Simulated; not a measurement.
# Carriers in Al5Ga3As8 (alloy, x = 0.375, one random ordering in a cell of 16 atoms, cell built by hand)

Wanted: the gap, valleys, effective masses and constant-relaxation-time transport of Al5Ga3As8 (alloy, x = 0.375, one random ordering in a cell of 16 atoms, cell built by hand).

Calculated with an electronic-structure code; DFT r2SCAN, scalar-relativistic, plane waves, PAW; PAW set soft_1.

The structure was built from a prototype and need not be the compound's stable phase.

## (1) The starting structure

The structure is tetragonal, space group I-4m2 (No. 119). Conventional cell: a = 8.002 Å, b = 8.002 Å, c = 11.316 Å, α = 90.00°, β = 90.00°, γ = 90.00°. Al has 4 As at 2.45 Å nearest. Nearest to Ga lie 4 As at 2.45 Å. Nearest to As lie 2 Al at 2.45 Å and 2 Ga at 2.45 Å. As has 1 Ga at 2.45 Å and 3 Al at 2.45 Å nearest. Farther neighbours are not listed.

## (2) A first look on a coarse mesh

A cheap first run: it tells metal from semiconductor and sets the mesh and the occupations of what follows.

File input.yaml:

```yaml
crystal:
  lattice:
    - [-4.00081, 4.00081, 5.658]
    - [4.00081, -4.00081, 5.658]
    - [4.00081, 4.00081, -5.658]
  atoms:
    - { symbol: Al, position: [0.25, 0.75, 0.0] }
    - { symbol: Ga, position: [0.75, 0.75, 0.0] }
    - { symbol: Ga, position: [0.25, 0.75, 0.5] }
    - { symbol: Al, position: [0.75, 0.75, 0.5] }
    - { symbol: Al, position: [0.25, 0.25, 0.5] }
    - { symbol: Al, position: [0.75, 0.25, 0.5] }
    - { symbol: Ga, position: [0.25, 0.25, 0.0] }
    - { symbol: Al, position: [0.75, 0.25, 0.0] }
    - { symbol: As, position: [0.375, 0.625, 0.75] }
    - { symbol: As, position: [0.875, 0.625, 0.75] }
    - { symbol: As, position: [0.375, 0.625, 0.25] }
    - { symbol: As, position: [0.875, 0.625, 0.25] }
    - { symbol: As, position: [0.375, 0.125, 0.25] }
    - { symbol: As, position: [0.875, 0.125, 0.25] }
    - { symbol: As, position: [0.375, 0.125, 0.75] }
    - { symbol: As, position: [0.875, 0.125, 0.75] }
kpoints:
  mp_grid: { grid: [4, 4, 4] }
hamiltonian:
  xc: r2scan
  pseudopotentials: { kind: paw, paw: { folder: soft_1 } }
scf:
  occupations: { method: gaussian, width: 0.1 }
output:
  forces: true
  stress: true
  eigenvalues: true
```

Run with:

```bash
$ dft run input.yaml --threads 4 --pin off --max-ram 10240MiB --backend cpu --events-out ev --progress --plain --runs-dir out
```

Numbers of over 12 decimals in the logs are rounded to 6 here.

The log of the run:

```text
Engine: dft, x86_64-unknown-linux-gnu
Pseudopotentials: kind: paw
Pseudopotential: Al, paw, valence charge 3, recommended cutoff 500 eV (meta_gga), soft_1/Al.paw
Pseudopotential: Ga, paw, valence charge 13, recommended cutoff 500 eV (meta_gga), soft_1/Ga.paw
Pseudopotential: As, paw, valence charge 15, recommended cutoff 500 eV (meta_gga), soft_1/As.paw
Functional definition: r2SCAN
  parameter k0 = 0.174
  parameter k1 = 0.065
  parameter a1 = 4.9479
  exchange = r2scan_x(k0 = k0, k1 = k1, a1 = a1)
  correlation = r2scan_c
Crystal: 16 atoms, lattice volume = 362.259 Å³
Basis set: ecut = 500 eV, 9257 PW (Γ), exchange–correlation on 240×240×240 points (64 copies of the dense FFT grid, shifted against one another)
Bands: 105, of which v1, the nominal top of the filled ones, is band 87 counted from 1 (86 counted from 0)
Symmetry: 8 space group operations
Space group: I-4m2 (ITA 119), of the structure as read, at distance tolerance 7.1e-5 Å
k-points: 13 of 64 (time reversal used)
Non-local potential: Al, projectors of the file, l = 0: 2, l = 1: 2, l = 2: 1
Non-local potential: Ga, projectors of the file, l = 0: 2, l = 1: 2, l = 2: 3, l = 3: 1
Non-local potential: As, projectors of the file, l = 0: 2, l = 1: 2, l = 2: 3, l = 3: 1
PAW form: soft (Blöchl's): semilocal exchange-correlation on the pseudo side does not see the compensation charge
PAW frozen core: Al, regenerated for the run's functional (the file was generated under x = pbe(κ = 0.804, μ = 0.219515), c = pbe(β = 0.066725))
PAW frozen core: Ga, regenerated for the run's functional (the file was generated under x = pbe(κ = 0.804, μ = 0.219515), c = pbe(β = 0.066725))
PAW frozen core: As, regenerated for the run's functional (the file was generated under x = pbe(κ = 0.804, μ = 0.219515), c = pbe(β = 0.066725))
PAW one-centre angular grid: Al, 302 points (default); XC on 160 Gauss nodes
PAW one-centre angular grid: Ga, 590 points (default); XC on 160 Gauss nodes
PAW one-centre angular grid: As, 590 points (default); XC on 160 Gauss nodes
Initial density: superposition of atomic densities (chi_scale 0.1, normalization cell, long waves kept (reshape's long-wave potential 0.02 eV rms))
Initial wavefunctions: pseudopotential atomic-orbital guess
Functional: x = r2scan, c = r2scan; τ floored in thin density (d = 2e-4 eV/Å³)
SCF iter   1: F=—  HF=-52998.659088 eV  |F-HF|=—  |Δ(HF+E_count)|=         —  Δρ=4.47e-2  dr2=5.54e0  dr2_τ=7.47e-2  ethr=3.10e-3  ⟨swp⟩=6.6  Hψ=5414  notcnv=0
preconditioner: auto → Resta (q_TF=auto, 2.414 Å⁻¹)  ε∞=3.2  [insulator: Δε(μ)=1.546 eV  Ē_g=12.815 eV  σ=0.100 eV  W_gap=1.00  n_scr=64 (ndim 8)  ℏωp=18.9 eV  f_vac=0.000  D(μ)=0.00/eV (n_scr^D=0)  ε∞_Penn≈3.2]
SCF iter   2: F=—  HF=-52998.461044 eV  |F-HF|=—  |Δ(HF+E_count)|=   1.98e-1  Δρ=2.47e-2  dr2=1.78e0  dr2_τ=1.08e-2  ethr=3.10e-3  ⟨swp⟩=2.5  Hψ=1680  notcnv=0  defer=146
SCF iter   3: F=—  HF=-52998.614124 eV  |F-HF|=—  |Δ(HF+E_count)|=   1.53e-1  Δρ=5.55e-3  dr2=1.19e-1  dr2_τ=1.62e-3  ethr=1.03e-3  ⟨swp⟩=3.7  Hψ=2463  notcnv=0  defer=120
automatic band count: iteration 3 solves 103 bands in place of 105: the levels show a gap, and the empty bands left out lie too high to hold charge; the band table lists the bands solved (type scf.n_extra_bands for more)
SCF iter   4: F=—  HF=-52998.519917 eV  |F-HF|=—  |Δ(HF+E_count)|=   9.42e-2  Δρ=2.43e-3  dr2=1.46e-2  dr2_τ=1.46e-4  ethr=6.85e-5  ⟨swp⟩=2.1  Hψ=2439  notcnv=0  defer=107
automatic band count: iteration 4 solves 102 bands in place of 103: the levels show a gap, and the empty bands left out lie too high to hold charge; the band table lists the bands solved (type scf.n_extra_bands for more)
SCF iter   5: F=—  HF=-52998.528340 eV  |F-HF|=—  |Δ(HF+E_count)|=   8.42e-3  Δρ=7.36e-4  dr2=1.96e-3  dr2_τ=4.47e-5  ethr=8.39e-6  ⟨swp⟩=2.0  Hψ=2350  notcnv=0  defer=107
SCF iter   6: F=—  HF=-52998.525164 eV  |F-HF|=—  |Δ(HF+E_count)|=   3.18e-3  Δρ=2.19e-4  dr2=1.21e-4  dr2_τ=3.16e-6  ethr=1.13e-6  ⟨swp⟩=2.0  Hψ=2350  notcnv=0  defer=107
SCF iter   7: F=—  HF=-52998.525194 eV  |F-HF|=—  |Δ(HF+E_count)|=   3.00e-5  Δρ=6.68e-5  dr2=1.77e-5  dr2_τ=2.70e-7  ethr=6.96e-8  ⟨swp⟩=2.0  Hψ=2350  notcnv=0  defer=107
SCF iter   8: F=—  HF=-52998.525285 eV  |F-HF|=—  |Δ(HF+E_count)|=   9.05e-5  Δρ=1.42e-5  dr2=1.06e-6  dr2_τ=1.11e-8  ethr=1.02e-8  ⟨swp⟩=2.0  Hψ=2457  notcnv=0  defer=107
SCF iter   9: F=—  HF=-52998.525285 eV  |F-HF|=—  |Δ(HF+E_count)|=   3.52e-7  Δρ=5.49e-6  dr2=1.08e-7  dr2_τ=1.26e-9  ethr=6.07e-10  ⟨swp⟩=2.0  Hψ=2090  notcnv=0  defer=107
SCF iter  10: F=-52998.525285 eV  HF=-52998.525285 eV  |F-HF|=2.14e-8  |Δ(HF+E_count)|=   6.19e-8  Δρ=2.42e-6  dr2=1.81e-8  dr2_τ=1.79e-10  ethr=5.75e-11  ⟨swp⟩=11.8  Hψ=5908  notcnv=0
SCF 1 converged in 10 iterations: F = -52998.525285 eV  dr2 = 1.81e-8
  greatest PAW one-centre occupation: 0.999 electrons in one spin orbital (limit 2), on the As atom at site 11 (counted from 0), in its partial waves of l = 2
SCF converged after 10 iterations
Free energy (F): -52998.525285 eV
Harris-Foulkes:  -52998.525285 eV  (|F-HF|=2.14e-8)
Internal energy: -52998.525285 eV  (E = F + TS)
E sigma→0 (E₀):  -52998.525285 eV
Fermi energy:    7.322351 eV
--- Per-component energies (eV) ---
  E_band       = -2451.070389
  E_kinetic    = 1234.040075
  E_local      = -24047.239645  (includes V_loc(G=0)·N_el)
  E_nonlocal   = -3370.753105
  E_hartree    = 13458.281520
  E_xc         = -879.622603
  E_vxc        = -959.716134  (∫ρ·V_xc dr)
  E_paw        = -24592.215061  (= ΣΔE_a)
  E_vpaw       = -2271.660867  (= ΣTr[D̂ρ^β])
  E_aug_tail   = 0.000256  (compensation charges beyond the density's cutoff)
  E_vtau       = 47.693783  (kinetic-family band-sum trace: ∫τ·v_τ [+ j·A + Jᵃ·Aᵃ] dr)
  E_ewald      = -14787.097832
  E_core_change = -13.918891  (= ΣΔE_core)
  E_smearing   = -0.000000  (= −TS)
  E_closure    = -0.000000  (closes the sum)
  Σ components = -52998.525285   (vs F -52998.525285, Δ=0.00e0)
--- Forces (eV/Å), atoms counted from 1 ---
  atom   1  Al     0.02991269    -0.02991269     0.00000000
  atom   2  Ga    -0.00000000    -0.00000000     0.02099165
  atom   3  Ga    -0.00000000    -0.00000000    -0.00000000
  atom   4  Al     0.02991269     0.02991269    -0.00000000
  atom   5  Al    -0.02991269    -0.02991269    -0.00000000
  atom   6  Al    -0.00000000     0.00000000    -0.00000000
  atom   7  Ga    -0.00000000    -0.00000000    -0.02099165
  atom   8  Al    -0.02991269     0.02991269    -0.00000000
  atom   9  As     0.00000000     0.00014498    -0.04581385
  atom  10  As    -0.04184906     0.00000000     0.03148201
  atom  11  As    -0.00014498     0.00000000     0.04581385
  atom  12  As     0.00000000    -0.00014498    -0.04581385
  atom  13  As     0.00000000     0.04184906    -0.03148201
  atom  14  As     0.04184906    -0.00000000     0.03148201
  atom  15  As     0.00014498     0.00000000     0.04581385
  atom  16  As     0.00000000    -0.04184906    -0.03148201
  max |Σ_I F_I| component: 1.98e-16 eV/Å
--- Stress (GPa, compression-positive) ---
        0.623658       0.000000       0.000000
        0.000000       0.623658       0.000000
        0.000000       0.000000       0.596121
  P = ⅓ Tr σ = 0.6145 GPa (6.145 kbar)
--- Band table (eV; the first three rows and the last of 13) ---
  k-point 0: bands = [... 83 lower, 5.6328, 6.5405, 6.5612, 6.5612, 8.0789, 8.1604, 8.3273, 8.3510, ... 11 higher]
  k-point 1: bands = [... 83 lower, 5.5756, 5.5789, 5.9897, 5.9986, 8.5227, 9.1652, 9.2446, 9.3985, ... 11 higher]
  k-point 2: bands = [... 83 lower, 5.4682, 5.4987, 5.5426, 5.5539, 9.2053, 9.2951, 9.8145, 10.0203, ... 11 higher]
  k-point 12: bands = [... 83 lower, 5.4763, 5.5184, 5.5319, 5.5319, 9.0921, 9.4157, 9.8834, 10.1417, ... 11 higher]
```

Wall time 47 s (4 threads of Intel Xeon at 2.50GHz (Skylake/Cascade Lake), shared host); peak memory 2 GiB.

Reading the cycles: dr2 is the Hartree energy of the density residual (eV), the measure of convergence; HF is the Harris–Foulkes estimate of the energy, which meets the free energy F at convergence.

Numbers from this step:

```
free energy                         : -52998.5253 eV
pressure                            : 0.6145 GPa
energy per atom                     : -3312.4078 eV
volume per atom                     : 22.64 Å³/atom
VBM k                               : 0, 0, 0
CBM k                               : 0, 0, 0
gap on the ground-state mesh        : 1.518 eV
direct gap on the ground-state mesh : 1.518 eV
```

The cell starts near rest (0.6 GPa), and the mesh shows a gap of 1.52 eV.

## (3) Relaxation

Gaps and masses hang on the geometry, which is therefore relaxed at this level first.

input.yaml: that of step 2 with these lines changed.

```diff
@@ -28,3 +28,3 @@
 scf:
-  occupations: { method: gaussian, width: 0.1 }
+  occupations: { method: gaussian, width: 0.02 }
 output:
@@ -33 +33,6 @@
   eigenvalues: true
+relax:
+  adjacent_minimum: "off"
+  f_tol: 0.005
+  max_steps: 80
+  cell: { stress_tol: 0.05 }
```

The log of the run:

```text
[...]
Crystal: 16 atoms, lattice volume = 362.259 Å³
Basis set: ecut = 500 eV, 9257 PW (Γ), exchange–correlation on 240×240×240 points (64 copies of the dense FFT grid, shifted against one another)
Bands: 105, of which v1, the nominal top of the filled ones, is band 87 counted from 1 (86 counted from 0)
Symmetry: 8 space group operations
[...]
k-points: 13 of 64 (time reversal used)
[...]
SCF iter   1: F=—  HF=-52998.659297 eV  |F-HF|=—  |Δ(HF+E_count)|=         —  Δρ=4.47e-2  dr2=5.55e0  dr2_τ=7.48e-2  ethr=3.10e-3  ⟨swp⟩=6.4  Hψ=5350  notcnv=0  defer=6
[...]
SCF iter  10: F=-52998.525285 eV  HF=-52998.525285 eV  |F-HF|=1.66e-8  |Δ(HF+E_count)|=   6.71e-8  Δρ=2.33e-6  dr2=1.72e-8  dr2_τ=1.76e-10  ethr=5.75e-11  ⟨swp⟩=11.9  Hψ=6949  notcnv=0
SCF 1 converged in 10 iterations: F = -52998.525285 eV  dr2 = 1.72e-8
[...]
relax step   1: F+E_penalty+E_count = -52998.52528481 eV  Δ(F+E_penalty+E_count) = +0.000e0 eV  max|allowed force component| = 4.581e-2 eV/Å  Δτ_max = 0.0000 Å  P = +0.614 GPa  Ω = 362.259 Å³  (10 SCF iters, dr2 threshold 1.00e-7 eV, accepted)
Crystal: 16 atoms, lattice volume = 365.154 Å³
Basis set: ecut = 500 eV, 9329 PW (Γ), exchange–correlation on 240×240×240 points (64 copies of the dense FFT grid, shifted against one another)
[...]
iter 1 solved again at ethr=6.19e-7 eV; its pass at ethr=3.10e-3 eV (dr2=1.08e-3 eV) is discarded
[...]
SCF iter   6: F=-52998.531566 eV  HF=-52998.531566 eV  |F-HF|=7.55e-9  |Δ(HF+E_count)|=   2.86e-7  Δρ=3.48e-6  dr2=4.84e-8  dr2_τ=9.88e-10  ethr=5.59e-10  ⟨swp⟩=8.5  Hψ=5791  notcnv=0
SCF 2 converged in 6 iterations: F = -52998.531566 eV  dr2 = 4.84e-8
[...]
relax step   2: F+E_penalty+E_count = -52998.53156630 eV  Δ(F+E_penalty+E_count) = -6.281e-3 eV  max|allowed force component| = 1.317e-2 eV/Å  Δτ_max = 0.0052 Å  P = +0.011 GPa  Ω = 365.154 Å³  energy of the carried Pulay correction = -4.163e-4 eV  (6 SCF iters, dr2 threshold 9.72e-7 eV, accepted)
Crystal: 16 atoms, lattice volume = 365.231 Å³
Basis set: ecut = 500 eV, 9345 PW (Γ), exchange–correlation on 240×240×240 points (64 copies of the dense FFT grid, shifted against one another)
[...]
SCF iter   6: F=-52998.531604 eV  HF=-52998.531604 eV  |F-HF|=1.39e-9  |Δ(HF+E_count)|=   5.37e-9  Δρ=7.61e-7  dr2=2.64e-9  dr2_τ=3.44e-11  ethr=6.23e-12  ⟨swp⟩=7.7  Hψ=5367  notcnv=0
SCF 3 converged in 6 iterations: F = -52998.531604 eV  dr2 = 2.64e-9
relax step   3: F+E_penalty+E_count = -52998.53160365 eV  Δ(F+E_penalty+E_count) = -3.735e-5 eV  max|allowed force component| = 2.157e-3 eV/Å  Δτ_max = 0.0016 Å  P = -0.005 GPa  Ω = 365.231 Å³  energy of the carried Pulay correction = -4.273e-4 eV  (6 SCF iters, dr2 threshold 1.08e-8 eV, accepted)
[...]
SCF iter   5: F=-52998.531997 eV  HF=-52998.531997 eV  |F-HF|=5.82e-11  |Δ(HF+E_count)|=  1.16e-10  Δρ=1.15e-7  dr2=2.75e-11  dr2_τ=2.64e-12  ethr=1.00e-12  ⟨swp⟩=5.2  Hψ=4422  notcnv=0
SCF 4 converged in 5 iterations: F = -52998.531997 eV  dr2 = 2.75e-11
relax step   4: F+E_penalty+E_count = -52998.53199667 eV  Δ(F+E_penalty+E_count) = -3.930e-4 eV  max|allowed force component| = 2.157e-3 eV/Å  Δτ_max = 0.0000 Å  P = -0.004 GPa  Ω = 365.231 Å³  stress off target by 5.04e-3 GPa  SCF on the basis re-selected at this cell (its energy is not comparable with the rows above)  (5 SCF iters)
basis re-selected at this cell: Δ(F+E_penalty+E_count) = -3.930e-4 eV, ΔP = +0.001 GPa vs the last step (what re-selecting the basis moved, of the pressure what is left beyond the Pulay correction that the steps carried, after the strain that the cell walked since its last selection, with what the two solves' SCF thresholds leave and, on support functions, any second-order correction that the steps lacked; it is no m [...]
SCF converged after 5 iterations
Free energy (F): -52998.531997 eV
[...]
Internal energy: -52998.531997 eV  (E = F + TS)
E sigma→0 (E₀):  -52998.531997 eV
Fermi energy:    7.207883 eV
[...]
--- Forces (eV/Å), atoms counted from 1 ---
  atom   1  Al     0.00188714    -0.00188714     0.00000000
  atom   2  Ga     0.00000000    -0.00000000     0.00063897
  atom   3  Ga     0.00000000     0.00000000     0.00000000
  atom   4  Al     0.00188714     0.00188714     0.00000000
  atom   5  Al    -0.00188714    -0.00188714     0.00000000
  atom   6  Al     0.00000000     0.00000000     0.00000000
  atom   7  Ga     0.00000000     0.00000000    -0.00063897
  atom   8  Al    -0.00188714     0.00188714     0.00000000
  atom   9  As     0.00000000     0.00156115    -0.00040896
  atom  10  As    -0.00215659    -0.00000000    -0.00081021
  atom  11  As    -0.00156115    -0.00000000     0.00040896
  atom  12  As     0.00000000    -0.00156115    -0.00040896
  atom  13  As    -0.00000000     0.00215659     0.00081021
  atom  14  As     0.00215659    -0.00000000    -0.00081021
  atom  15  As     0.00156115    -0.00000000     0.00040896
  atom  16  As     0.00000000    -0.00215659     0.00081021
  max |Σ_I F_I| component: 1.41e-16 eV/Å
--- Stress (GPa, compression-positive) ---
       -0.003884       0.000000       0.000000
        0.000000      -0.003884       0.000000
        0.000000       0.000000      -0.005044
  P = ⅓ Tr σ = -0.0043 GPa (-0.043 kbar)
--- Band table (eV; the first three rows and the last of 13) ---
  k-point 0: bands = [... 83 lower, 5.5513, 6.4447, 6.4647, 6.4647, 7.9509, 8.0334, 8.2130, 8.2692, ... 14 higher]
  k-point 1: bands = [... 83 lower, 5.4872, 5.4974, 5.9019, 5.9105, 8.4338, 9.0365, 9.1379, 9.2753, ... 14 higher]
  k-point 2: bands = [... 83 lower, 5.3767, 5.4142, 5.4629, 5.4719, 9.1059, 9.2003, 9.6936, 9.9061, ... 14 higher]
  k-point 12: bands = [... 83 lower, 5.3770, 5.4239, 5.4523, 5.4523, 8.9889, 9.3200, 9.7665, 10.0321, ... 14 higher]
--- Relaxed structure (3 steps of the walk, 3 accepted, 1 SCFs on fresh bases) ---
  F+E_penalty+E_count = -52998.53199667 eV   max|allowed force component| = 2.157e-3 eV/Å   (the final SCF, on the basis selected at the relaxed cell)
  cell:  # Å, volume = 365.2308 Å³
    - [-4.012453, 4.012453, 5.671364]
    - [4.012453, -4.012453, 5.671364]
    - [4.012453, 4.012453, -5.671364]
  atoms:
    - { symbol: Al, position: [0.249650, 0.750350, 0.0] }
    - { symbol: Ga, position: [0.750028, 0.750028, 0] }
    - { symbol: Ga, position: [0.250000, 0.75, 0.500000] }
    - { symbol: Al, position: [0.750350, 0.750350, 0.500700] }
    - { symbol: Al, position: [0.249650, 0.249650, 0.499300] }
    - { symbol: Al, position: [0.75, 0.250000, 0.500000] }
    - { symbol: Ga, position: [0.249972, 0.249972, 0] }
    - { symbol: Al, position: [0.750350, 0.249650, 0.0] }
    - { symbol: As, position: [0.374519, 0.624585, 0.749934] }
    - { symbol: As, position: [0.875128, 0.624783, 0.749655] }
    - { symbol: As, position: [0.375415, 0.625481, 0.250066] }
    - { symbol: As, position: [0.874650, 0.624585, 0.250066] }
    - { symbol: As, position: [0.375217, 0.124872, 0.250345] }
    - { symbol: As, position: [0.875128, 0.125474, 0.250345] }
    - { symbol: As, position: [0.375415, 0.125350, 0.749934] }
    - { symbol: As, position: [0.874526, 0.124872, 0.749655] }
```

Wall time 2.9 min (4 threads); peak memory 2.1 GiB; 11 min of CPU time.

Step by step:

| step | energy less that of the first step (eV) | largest force component (eV/Å) | pressure (GPa) | volume (Å³) |
| --- | --- | --- | --- | --- |
| 1 | 0.0000 | 0.0458 | 0.61 | 362.26 |
| 2 | -0.0063 | 0.0132 | 0.01 | 365.15 |
| 3 | -0.0063 | 0.0022 | 0.00 | 365.23 |
| 4* | -0.0067 | 0.0022 | 0.00 | 365.23 |

Relaxation steps marked * repeat the geometry before them on a plane-wave basis chosen anew for their cell, so energy and pressure can jump there.

The run keeps the 8 symmetry operations that it works with, so distortions that break them were not tested.

```csv
"conventional cell, symmetrised",before,after,change
a (Å),8.002,8.025,+0.3 %
b (Å),8.002,8.025,+0.3 %
c (Å),11.316,11.343,+0.2 %
volume (Å³/atom),22.64,22.83,+0.8 %
```

Numbers from this step:

* free energy: -52998.5320 eV
* pressure: -0.004271 GPa
* energy per atom: -3312.4082 eV
* volume per atom: 22.83 Å³/atom
* gap on the ground-state mesh: 1.486 eV
* direct gap on the ground-state mesh: 1.486 eV

The relaxation ends with a largest force component of 0.0022 eV/Å and a pressure of 0.00 GPa.

(Part 1 of 3 ends here.)

[Launcher and loader lines and one remark on files are left out of these logs.]

[Logs are printed without paths, hosts, clocks, repeated set-up lines and the standing remarks that a program may print on its own settings, such as how far it seeks lower states.]

[Hosts, paths, dates, database ids (printed as entryN), source tags and the programs' standing remarks are cut or masked in the printed files.]
